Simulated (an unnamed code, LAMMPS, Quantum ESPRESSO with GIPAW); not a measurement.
# 29Si and 17O NMR of a model of amorphous hafnium silicate

Wanted: shifts and quadrupolar couplings for each kind of site, and the spectra that follow. The system is an amorphous hafnium silicate of 39 atoms, Hf2Si11O26.

### 1. Making the glass

A disordered network takes many picoseconds of dynamics to form, which is cheap only with a classical potential.

11 SiO2 and 2 ZrO2 are placed at random in a cube, melted at 4000 K and cooled at 20 K/ps under a pair potential with partial charges, then annealed from 600 K and put through a short minimisation. The parameters are a working set for making starting structures, not a validated force field for this composition.

The input, glass.data:

```
glass

39 atoms
3 atom types

0 8.2962 xlo xhi
0 8.2962 ylo yhi
0 8.2962 zlo zhi

Masses

1 28.085 # Si
2 91.224 # Zr
3 15.999 # O

Atoms # charge

1 1 2.4000 7.1760 4.8231 1.9459
2 1 2.4000 3.5744 4.1620 4.5772
3 1 2.4000 3.8830 6.2904 3.4249
4 1 2.4000 0.0687 2.0810 6.4464
5 1 2.4000 7.9894 5.1220 0.2291
6 1 2.4000 6.3192 4.7012 7.1121
7 1 2.4000 0.6643 6.2798 6.3640
8 1 2.4000 7.0451 0.0866 5.7541
9 1 2.4000 4.1459 1.7939 7.5593
10 1 2.4000 3.8197 1.4094 3.3208
11 1 2.4000 1.8702 4.9299 7.8910
12 2 2.4000 5.7831 7.1018 7.9545
13 2 2.4000 1.1698 4.2100 3.1596
14 3 -1.2000 5.3578 3.3795 0.0500
15 3 -1.2000 6.8704 1.2697 0.4029
16 3 -1.2000 0.9766 7.4470 2.6257
17 3 -1.2000 2.5802 7.1118 5.7976
18 3 -1.2000 4.5574 0.1328 5.5613
19 3 -1.2000 2.5373 5.7754 2.3558
20 3 -1.2000 7.9567 6.3160 3.1215
21 3 -1.2000 6.1467 2.5952 6.4705
22 3 -1.2000 2.3332 3.9617 1.6058
23 3 -1.2000 5.0991 2.6130 2.1978
24 3 -1.2000 6.0825 1.6658 3.5318
[... 12 lines left out ...]
37 3 -1.2000 6.5537 7.4841 3.1293
38 3 -1.2000 3.2508 3.5923 7.9813
39 3 -1.2000 6.3659 4.9512 4.8701
```

The input, in.glass:

```
units metal
atom_style charge
boundary p p p
read_data glass.data
pair_style hybrid/overlay coul/dsf 0.25 8.0 pedone 5.5
pair_coeff * * coul/dsf
pair_coeff 1 1 pedone 0 1 1 20 # Si-Si
pair_coeff 1 2 pedone 0 1 1 20 # Si-Zr
pair_coeff 1 3 pedone 0.340554 2.0067 2.1 1 # Si-O
pair_coeff 2 2 pedone 0 1 1 20 # Zr-Zr
pair_coeff 2 3 pedone 0.206237 2.479675 2.436997 1 # Zr-O
pair_coeff 3 3 pedone 0.042395 1.379316 3.618701 22 # O-O
neigh_modify every 1 delay 0 check yes one 4000
minimize 1e-6 1e-6 300 3000
reset_timestep 0
timestep 0.001
velocity all create 4000 5277 mom yes rot yes
thermo_style custom step temp pe press vol density
thermo 5000
fix 1 all nvt temp 4000 4000 0.1
run 20000
unfix 1
timestep 0.002
thermo 7708
dump 1 all custom 18500 quench.dump id type xs ys zs
dump_modify 1 sort id
fix 2 all nvt temp 4000 300 0.1
run 92500
unfix 2
undump 1
thermo 2500
fix 3 all npt temp 600 300 0.1 iso 1.0 1.0 1.0
run 15000
unfix 3
fix 4 all box/relax iso 0.0
minimize 1e-10 1e-8 2000 20000
write_dump all custom final.dump id type xs ys zs modify sort id
```

On the command line:

```sh
$ lmp -in in.glass -log none -nocite
```

Numbers of over 12 decimals in the logs are rounded to 6 here.

Log:

```text
LAMMPS
  orthogonal box = (0 0 0) to (8.2962 8.2962 8.2962)
  39 atoms
   Step          Temp          E_pair         E_mol          TotEng         Press
         0   0             -290.42362      0             -290.42362      256484.98
       109   0             -668.40866      0             -668.40866     -60227.126
109 steps with 39 atoms
Minimization stats:
  Stopping criterion = linesearch alpha is zero
  Energy initial, next-to-last, final =
     -290.423619528107  -668.408662900862  -668.408662900862
   Step          Temp          PotEng         Press          Volume        Density
         0   4000          -668.40866     -23474.389      571.00201      2.6386975
      5000   3755.3673     -648.67063      37947.005      571.00201      2.6386975
     10000   4876.681      -649.30973     -12500.115      571.00201      2.6386975
     15000   3985.1814     -648.4048      -21489.719      571.00201      2.6386975
     20000   3462.551      -646.80439     -24724.578      571.00201      2.6386975
20000 steps with 39 atoms
   Step          Temp          PotEng         Press          Volume        Density
     20000   3462.551      -646.80439     -24724.578      571.00201      2.6386975
     23124   3733.6701     -647.29228      1217.0189      571.00201      2.6386975
     30832   3221.8783     -650.48185      49686.323      571.00201      2.6386975
     38540   3490.6458     -651.89744     -62270.707      571.00201      2.6386975
     46248   2366.4794     -659.03371      14460.611      571.00201      2.6386975
     53956   2694.5371     -658.27967     -2535.5135      571.00201      2.6386975
     61664   2621.9048     -663.3367       17719.036      571.00201      2.6386975
     69372   2258.0647     -669.34796     -4681.1501      571.00201      2.6386975
     77080   1560.9779     -667.26229      8494.3499      571.00201      2.6386975
     84788   1624.1863     -669.43651     -6635.6214      571.00201      2.6386975
     92496   1165.7506     -671.20994     -16558.646      571.00201      2.6386975
    100204   673.09445     -672.39123     -33114.008      571.00201      2.6386975
    107912   532.37951     -673.75        -36669.065      571.00201      2.6386975
    112500   247.19364     -674.83535     -20625.054      571.00201      2.6386975
92500 steps with 39 atoms
   Step          Temp          PotEng         Press          Volume        Density
    112500   247.19364     -674.83535     -20625.054      571.00201      2.6386975
    115000   428.02602     -674.90149     -378.77348      504.28752      2.9877828
    117500   423.83666     -675.83515     -7957.1497      498.99259      3.019487
    120000   526.4743      -675.79824     -1795.3487      500.74391      3.0089265
    122500   421.76372     -675.76482      32008.431      495.10079      3.043222
    125000   318.39812     -675.85233     -29073.392      506.84343      2.9727161
    127500   297.96169     -676.66161     -4143.0678      501.0373       3.0071646
15000 steps with 39 atoms
WARNING: Energy due to 1 extra global DOFs will be included in minimizer energies
   Step          Temp          PotEng         Press          Volume        Density
    127500   297.96169     -676.66161     -4143.0678      501.0373       3.0071646
    127605   297.96169     -677.62367      3441.8544      495.58327      3.0402593
105 steps with 39 atoms
Minimization stats:
  Stopping criterion = energy tolerance
  Energy initial, next-to-last, final =
     -676.661607352356  -677.623672439854  -677.623672500408
```

After the quench: Zr replaced by Hf.

### 2. Relaxation by DFT

NMR parameters follow bond lengths and angles closely, so the start is relaxed by DFT first. Cell and atoms are free.

This step: DFT, PBE, plane waves, PAW, scalar-relativistic, relaxation; PAW set soft_1 (unnamed code).

The input, input.yaml:

```yaml
crystal:
  lattice:
    - [7.9135656745, 0.0, 0.0]
    - [0.0, 7.9135656745, 0.0]
    - [0.0, 0.0, 7.9135656745]
  atoms:
    - { symbol: Hf, position: [0.303812, 0.710681, 0.724852] }
    - { symbol: Hf, position: [0.832009, 0.281369, 0.200885] }
    - { symbol: Si, position: [0.797933, 0.560972, 0.463107] }
    - { symbol: Si, position: [0.082562, 0.372057, 0.552712] }
    - { symbol: Si, position: [0.966131, 0.893756, 0.355721] }
    - { symbol: Si, position: [0.82221, 0.21832, 0.821735] }
    - { symbol: Si, position: [0.242872, 0.396751, 0.030989] }
    - { symbol: Si, position: [0.713785, 0.580089, 0.852059] }
    - { symbol: Si, position: [0.973069, 0.871729, 0.959481] }
    - { symbol: Si, position: [0.448617, 0.106234, 0.820091] }
    - { symbol: Si, position: [0.505828, 0.965408, 0.163233] }
    - { symbol: Si, position: [0.279931, 0.046257, 0.479066] }
    - { symbol: Si, position: [0.478607, 0.594915, 0.300598] }
    - { symbol: O, position: [0.128371, 0.914863, 0.473031] }
    - { symbol: O, position: [0.43927, 0.656994, 0.487583] }
    - { symbol: O, position: [0.660914, 0.484617, 0.323357] }
    - { symbol: O, position: [0.372739, 0.015286, 0.307364] }
    - { symbol: O, position: [0.451711, 0.968664, 0.966986] }
    - { symbol: O, position: [0.012849, 0.850561, 0.159368] }
    - { symbol: O, position: [0.849595, 0.745161, 0.422299] }
    - { symbol: O, position: [0.542426, 0.767578, 0.205858] }
    - { symbol: O, position: [0.382943, 0.002969, 0.652003] }
    - { symbol: O, position: [0.143359, 0.551886, 0.592717] }
    - { symbol: O, position: [0.221257, 0.238634, 0.500418] }
    - { symbol: O, position: [0.763449, 0.537589, 0.655567] }
    - { symbol: O, position: [0.771642, 0.394397, 0.953641] }
    - { symbol: O, position: [0.347119, 0.263588, 0.901401] }
    - { symbol: O, position: [0.627385, 0.125594, 0.167257] }
    - { symbol: O, position: [0.964159, 0.275109, 0.69459] }
    - { symbol: O, position: [0.825886, 0.732776, 0.917258] }
    - { symbol: O, position: [0.635527, 0.17, 0.765607] }
    - { symbol: O, position: [0.888851, 0.076213, 0.355104] }
    - { symbol: O, position: [0.940966, 0.420187, 0.404266] }
    - { symbol: O, position: [0.88394, 0.061737, 0.932748] }
    - { symbol: O, position: [0.123965, 0.8689, 0.83515] }
    - { symbol: O, position: [0.077872, 0.301727, 0.100676] }
    - { symbol: O, position: [0.355192, 0.477585, 0.192777] }
    - { symbol: O, position: [0.195787, 0.553045, 0.922139] }
    - { symbol: O, position: [0.523564, 0.621272, 0.839622] }
  symmetry: { detect: false }
kpoints:
  mp_grid: { grid: [2, 2, 2] }
scf:
  occupations: { method: fermi_dirac, width: 0.05 }
hamiltonian:
  xc: pbe
  pseudopotentials: { kind: paw, paw: { folder: soft_1 } }
output:
  forces: true
  stress: true
relax:
  f_tol: 0.04
  max_steps: 150
  escape_saddle: false
  cell: { stress_tol: 0.4, fix: [] }
```

On the command line:

```sh
$ dft run input.yaml --threads 4 --pin off --max-ram 16384MiB --backend cpu --events-out ev --progress --plain --runs-dir out
```

Log:

```text
Engine: dft, aarch64-unknown-linux-gnu
Pseudopotentials: kind: paw
Pseudopotential: Hf, paw, valence charge 26, recommended cutoff 420 eV (normal), soft_1/Hf.paw
Pseudopotential: Si, paw, valence charge 4, recommended cutoff 420 eV (normal), soft_1/Si.paw
Pseudopotential: O, paw, valence charge 6, recommended cutoff 420 eV (normal), soft_1/O.paw
Functional definition: PBE
  parameter kappa = 0.804
  parameter beta = 0.066725
  exchange = pbe_x(kappa = kappa, mu = beta*pi^2/3)
  correlation = pbe_c(beta = beta)
Crystal: 39 atoms, lattice volume = 495.583 Å³
Basis set: ecut = 420 eV, 9771 PW (Γ), exchange–correlation on 108×108×108 points (8 copies of the dense FFT grid, shifted against one another)
Bands: 165, of which v1, the nominal top of the filled ones, is band 126 counted from 1 (125 counted from 0)
Symmetry: 1 space group operations
k-points: 8
Non-local potential: Hf, projectors of the file, l = 0: 3, l = 1: 2, l = 2: 2, l = 3: 3
Non-local potential: Si, projectors of the file, l = 0: 2, l = 1: 2, l = 2: 1
Non-local potential: O, projectors of the file, l = 0: 2, l = 1: 2, l = 2: 1
PAW form: soft (Blöchl's): semilocal exchange-correlation on the pseudo side does not see the compensation charge
PAW one-centre angular grid: Hf, 590 points (default); XC on 64 Gauss nodes
PAW one-centre angular grid: Si, 110 points (default); XC on 64 Gauss nodes
PAW one-centre angular grid: O, 110 points (default); XC on 64 Gauss nodes
Initial density: superposition of atomic densities (chi_scale 0.1, normalization cell, long waves kept (reshape's long-wave potential 0.26 eV rms))
Initial wavefunctions: pseudopotential atomic-orbital guess
Functional: x = pbe(κ = 0.804, μ = 0.219515), c = pbe(β = 0.066725)
SCF iter   1: F=—  HF=-53270.064420 eV  |F-HF|=—  |Δ(HF+E_count)|=         —  Δρ=1.28e-1  dr2=1.34e2  ethr=3.10e-3  ⟨swp⟩=6.0  Hψ=5733  notcnv=0  defer=62
preconditioner: auto → Resta (q_TF=auto, 2.437 Å⁻¹)  ε∞=3.2  [insulator: Δε(μ)=0.593 eV  Ē_g=17.236 eV  σ=0.050 eV  W_gap=0.99  n_scr=122 (ndim 8)  ℏωp=25.6 eV  f_vac=0.062  D(μ)=0.12/eV (n_scr^D=0)  ε∞_Penn≈3.2]
SCF iter   2: F=—  HF=-53236.598602 eV  |F-HF|=—  |Δ(HF+E_count)|=    3.35e1  Δρ=4.74e-2  dr2=1.21e1  ethr=3.10e-3  ⟨swp⟩=4.0  Hψ=3548  notcnv=0  defer=212
SCF iter   3: F=—  HF=-53233.104057 eV  |F-HF|=—  |Δ(HF+E_count)|=    3.49e0  Δρ=3.02e-2  dr2=3.22e0  ethr=3.10e-3  ⟨swp⟩=3.2  Hψ=2160  notcnv=0  defer=212
SCF iter   4: F=—  HF=-53232.368900 eV  |F-HF|=—  |Δ(HF+E_count)|=   7.35e-1  Δρ=1.28e-2  dr2=6.39e-1  ethr=1.28e-3  ⟨swp⟩=3.0  Hψ=2638  notcnv=0  defer=247
SCF iter   5: F=—  HF=-53232.476397 eV  |F-HF|=—  |Δ(HF+E_count)|=   1.07e-1  Δρ=3.66e-3  dr2=7.15e-2  ethr=2.54e-4  ⟨swp⟩=3.5  Hψ=2203  notcnv=0  defer=247
SCF iter   6: F=—  HF=-53232.478923 eV  |F-HF|=—  |Δ(HF+E_count)|=   2.53e-3  Δρ=2.61e-3  dr2=2.47e-2  ethr=2.84e-5  ⟨swp⟩=2.0  Hψ=2491  notcnv=0  defer=247
SCF iter   7: F=—  HF=-53232.473010 eV  |F-HF|=—  |Δ(HF+E_count)|=   5.91e-3  Δρ=5.12e-4  dr2=1.63e-3  ethr=9.80e-6  ⟨swp⟩=2.0  Hψ=2102  notcnv=0  defer=247
SCF iter   8: F=—  HF=-53232.475591 eV  |F-HF|=—  |Δ(HF+E_count)|=   2.58e-3  Δρ=4.54e-4  dr2=8.23e-4  ethr=6.48e-7  ⟨swp⟩=2.0  Hψ=2089  notcnv=0  defer=247
SCF iter   9: F=—  HF=-53232.475411 eV  |F-HF|=—  |Δ(HF+E_count)|=   1.80e-4  Δρ=8.27e-5  dr2=4.03e-5  ethr=3.26e-7  ⟨swp⟩=2.0  Hψ=2081  notcnv=0  defer=247
SCF iter  10: F=—  HF=-53232.476342 eV  |F-HF|=—  |Δ(HF+E_count)|=   9.31e-4  Δρ=4.20e-5  dr2=9.24e-6  ethr=1.60e-8  ⟨swp⟩=2.0  Hψ=2172  notcnv=0  defer=247
SCF iter  11: F=—  HF=-53232.476345 eV  |F-HF|=—  |Δ(HF+E_count)|=   3.26e-6  Δρ=2.88e-5  dr2=3.69e-6  ethr=3.67e-9  ⟨swp⟩=2.0  Hψ=2107  notcnv=0  defer=247
SCF iter  12: F=—  HF=-53232.476346 eV  |F-HF|=—  |Δ(HF+E_count)|=   1.41e-6  Δρ=8.04e-6  dr2=3.46e-7  ethr=1.46e-9  ⟨swp⟩=2.0  Hψ=2081  notcnv=0  defer=247
[...]
Free energy (F): -53234.975468 eV
Harris-Foulkes:  -53234.975468 eV  (|F-HF|=9.79e-9)
Internal energy: -53234.975468 eV  (E = F + TS)
E sigma→0 (E₀):  -53234.975468 eV
Fermi energy:    6.601096 eV
--- Per-component energies (eV) ---
  E_band       = -1333.935520
  E_kinetic    = 5741.759304
  E_local      = -32487.614065  (includes V_loc(G=0)·N_el)
  E_nonlocal   = 1726.795449
  E_hartree    = 14202.025055
  E_xc         = -3024.563182
  E_vxc        = -3422.663326  (∫ρ·V_xc dr)
  E_paw        = -25279.159007  (= ΣΔE_a)
  E_vpaw       = -1296.284734  (= ΣTr[D̂ρ^β])
  E_aug_tail   = 0.021410  (compensation charges beyond the density's cutoff)
  E_ewald      = -14114.240432
  E_smearing   = -0.000000  (= −TS)
  E_closure    = 0.000000  (closes the sum)
  Σ components = -53234.975468   (vs F -53234.975468, Δ=0.00e0)
--- Forces (eV/Å), atoms counted from 1 ---
  atom   1  Hf    -0.00660358     0.01251240     0.00039750
  atom   2  Hf     0.00024521     0.00074066     0.00275051
  atom   3  Si     0.00045623     0.01305259     0.00957818
  atom   4  Si    -0.01364795     0.00115321    -0.01081038
  atom   5  Si    -0.00225174    -0.00326506     0.01059755
  atom   6  Si    -0.01420125    -0.01051274     0.00359712
  atom   7  Si     0.00903286    -0.00183317    -0.00098047
  atom   8  Si    -0.00584576     0.00640360    -0.02073223
  atom   9  Si    -0.00612119    -0.00253437     0.00338038
  atom  10  Si    -0.00118846     0.00121449     0.00475571
  atom  11  Si    -0.00455058    -0.00619380    -0.00662735
  atom  12  Si     0.00923907     0.00144768    -0.00589145
  atom  13  Si    -0.01322397     0.00561540     0.00505690
  atom  14  O     -0.01058247    -0.00587834    -0.00157702
[...]
atom  35  O     -0.00014612    -0.01102047    -0.00587922
  atom  36  O      0.00996350     0.00478380    -0.00285905
  atom  37  O     -0.00677784    -0.00031197     0.00097423
  atom  38  O      0.00675053     0.00575503    -0.00886921
  atom  39  O     -0.00581403    -0.00420232     0.00449417
  max |Σ_I F_I| component: 8.13e-6 eV/Å
--- Stress (GPa, compression-positive) ---
        0.036375      -0.010735       0.008142
       -0.010738       0.027126       0.007285
        0.008140       0.007277       0.028048
  P = ⅓ Tr σ = 0.0305 GPa (0.305 kbar)
--- Relaxed structure (8 steps of the walk, 8 accepted, 2 SCFs on fresh bases) ---
  F+E_penalty+E_count = -53234.97546762 eV   max|allowed force component| = 2.073e-2 eV/Å   (the final SCF, on the basis selected at the relaxed cell)
  cell:  # Å, volume = 508.0750 Å³
    - [8.238255, -0.037405, 0.094463]
    - [-0.037405, 7.689358, -0.146638]
    - [0.094463, -0.146638, 8.024561]
  atoms:
    - { symbol: Hf, position: [0.293826, 0.689374, 0.741897] }
    - { symbol: Hf, position: [0.853637, 0.267512, 0.189355] }
    - { symbol: Si, position: [0.801873, 0.572309, 0.452628] }
    - { symbol: Si, position: [0.059399, 0.355891, 0.561569] }
    - { symbol: Si, position: [0.985605, 0.899117, 0.333464] }
    - { symbol: Si, position: [0.802886, 0.215049, 0.819397] }
    - { symbol: Si, position: [0.251074, 0.408837, 0.044127] }
    - { symbol: Si, position: [0.706735, 0.589842, 0.838711] }
    - { symbol: Si, position: [0.970843, 0.878074, 0.948259] }
    - { symbol: Si, position: [0.439453, 0.104375, 0.832637] }
    - { symbol: Si, position: [0.511487, 0.967649, 0.167685] }
    - { symbol: Si, position: [0.280685, 0.039715, 0.483096] }
    - { symbol: Si, position: [0.480441, 0.592059, 0.311155] }
    - { symbol: O, position: [0.143450, 0.887719, 0.452452] }
    - { symbol: O, position: [0.417818, 0.643702, 0.496618] }
    - { symbol: O, position: [0.667857, 0.487187, 0.321384] }
    - { symbol: O, position: [0.393882, 0.042430, 0.318947] }
    - { symbol: O, position: [0.431360, 0.962413, 0.978888] }
    - { symbol: O, position: [0.028179, 0.849631, 0.139080] }
    - { symbol: O, position: [0.848717, 0.768016, 0.409599] }
    - { symbol: O, position: [0.539985, 0.762670, 0.205148] }
    - { symbol: O, position: [0.369245, -0.00248811, 0.661908] }
    - { symbol: O, position: [0.126075, 0.529880, 0.645881] }
    - { symbol: O, position: [0.207916, 0.233856, 0.500671] }
    - { symbol: O, position: [0.763643, 0.547722, 0.645052] }
    - { symbol: O, position: [0.769642, 0.401544, 0.931785] }
    - { symbol: O, position: [0.341943, 0.274583, 0.900232] }
[...]
- { symbol: O, position: [0.113234, 0.867488, 0.811755] }
    - { symbol: O, position: [0.079796, 0.322854, 0.106528] }
    - { symbol: O, position: [0.373933, 0.451135, 0.201727] }
    - { symbol: O, position: [0.219899, 0.587216, 0.954980] }
    - { symbol: O, position: [0.518312, 0.625323, 0.836918] }
[key lines of the parts left out:]
SCF converged after 4 iterations
```

Run time: 1.8 min. Hardware: 4 threads of Arm Neoverse V2, shared host; peak memory 2 GiB.

Relaxation path:

| step | energy less that of the first step (eV) | largest force component (eV/Å) | pressure (GPa) | volume (Å³) |
| --- | --- | --- | --- | --- |
| 1 | 0.0000 | 2.6505 | 5.40 | 495.58 |
| 2 | -1.4622 | 1.1562 | 3.78 | 497.00 |
| 3 | -1.9886 | 0.6787 | -0.30 | 507.39 |
| 4 | -2.2873 | 1.1213 | 0.61 | 501.81 |
| 5 | -2.4148 | 0.3243 | 0.10 | 506.46 |
| 6 | -2.4324 | 0.0960 | -0.04 | 506.78 |
| 7 | -2.4347 | 0.0224 | 0.02 | 507.05 |
| 8* | -2.4953 | 0.0253 | 0.22 | 507.05 |
| 9 | -2.4967 | 0.0207 | 0.03 | 508.08 |
| 10* | -2.4991 | 0.0207 | 0.03 | 508.08 |

Relaxation steps marked * repeat the geometry before them on a plane-wave basis chosen anew for their cell, so energy and pressure can jump there.

| cell as run | before | after | change |
| --- | --- | --- | --- |
| a (Å) | 7.914 | 8.239 | +4.1 % |
| b (Å) | 7.914 | 7.691 | -2.8 % |
| c (Å) | 7.914 | 8.026 | +1.4 % |
| α (°) | 90.00 | 92.14 | +2.4 % |
| β (°) | 90.00 | 88.66 | -1.5 % |
| γ (°) | 90.00 | 90.55 | +0.6 % |
| volume (Å³/atom) | 12.71 | 13.03 | +2.5 % |

The atoms that moved most (Å, as changes of fractional coordinates times the final cell):

| atom | dx | dy | dz | length |
| --- | --- | --- | --- | --- |
| O23 | -0.137 | -0.176 | 0.428 | 0.483 |
| O29 | -0.274 | -0.274 | -0.203 | 0.437 |
| O38 | 0.200 | 0.257 | 0.261 | 0.417 |
| O32 | 0.254 | 0.146 | -0.086 | 0.306 |
| O14 | 0.123 | -0.206 | -0.160 | 0.289 |
| O17 | 0.174 | 0.206 | 0.091 | 0.285 |
| O37 | 0.156 | -0.205 | 0.077 | 0.269 |
| O28 | 0.228 | -0.107 | -0.035 | 0.254 |

The relaxed structure:

```cif
data_structure
_symmetry_space_group_name_H-M 'P 1'
_symmetry_Int_Tables_number 1
_cell_length_a 8.2389
_cell_length_b 7.6908
_cell_length_c 8.0265
_cell_angle_alpha 92.143
_cell_angle_beta 88.664
_cell_angle_gamma 90.551
_cell_volume 508.08
loop_
_atom_site_label
_atom_site_type_symbol
_atom_site_fract_x
_atom_site_fract_y
_atom_site_fract_z
_atom_site_occupancy
Hf1 Hf 0.29383 0.68937 0.74190 1
Hf2 Hf 0.85364 0.26751 0.18936 1
Si3 Si 0.80187 0.57231 0.45263 1
Si4 Si 0.05940 0.35589 0.56157 1
Si5 Si 0.98561 0.89912 0.33346 1
Si6 Si 0.80289 0.21505 0.81940 1
Si7 Si 0.25107 0.40884 0.04413 1
Si8 Si 0.70673 0.58984 0.83871 1
Si9 Si 0.97084 0.87807 0.94826 1
Si10 Si 0.43945 0.10437 0.83264 1
Si11 Si 0.51149 0.96765 0.16768 1
Si12 Si 0.28068 0.03972 0.48310 1
Si13 Si 0.48044 0.59206 0.31115 1
O14 O 0.14345 0.88772 0.45245 1
O15 O 0.41782 0.64370 0.49662 1
O16 O 0.66786 0.48719 0.32138 1
O17 O 0.39388 0.04243 0.31895 1
O18 O 0.43136 0.96241 0.97889 1
O19 O 0.02818 0.84963 0.13908 1
O20 O 0.84872 0.76802 0.40960 1
O21 O 0.53998 0.76267 0.20515 1
O22 O 0.36925 0.99751 0.66191 1
O23 O 0.12608 0.52988 0.64588 1
O24 O 0.20792 0.23386 0.50067 1
O25 O 0.76364 0.54772 0.64505 1
O26 O 0.76964 0.40154 0.93178 1
O27 O 0.34194 0.27458 0.90023 1
O28 O 0.65499 0.11171 0.16229 1
O29 O 0.93104 0.23887 0.66907 1
O30 O 0.81498 0.74798 0.91760 1
O31 O 0.62571 0.14517 0.76430 1
O32 O 0.91994 0.09521 0.34436 1
O33 O 0.94764 0.42936 0.40246 1
O34 O 0.89096 0.08449 0.94970 1
O35 O 0.11323 0.86749 0.81175 1
O36 O 0.07980 0.32285 0.10653 1
O37 O 0.37393 0.45113 0.20173 1
O38 O 0.21990 0.58722 0.95498 1
O39 O 0.51831 0.62532 0.83692 1
```

[end of part 1 of 3]

[Banner, clock, file and message-heading lines were taken out of the pw.x and gipaw.x logs.]

[Logs are printed without paths, hosts, clocks, repeated set-up lines and the standing remarks that a program may print on its own settings, such as how far it seeks lower states.]

[Hosts, paths, dates, database ids (printed as entryN), source tags and the programs' standing remarks are cut or masked in the printed files.]

[Where a shifted k mesh is named, it is that of the shielding runs; field gradients and relaxations by the unnamed code can have run on the unshifted mesh.]

[This study's Quantum ESPRESSO runs used a patched development version (8.0dev).]
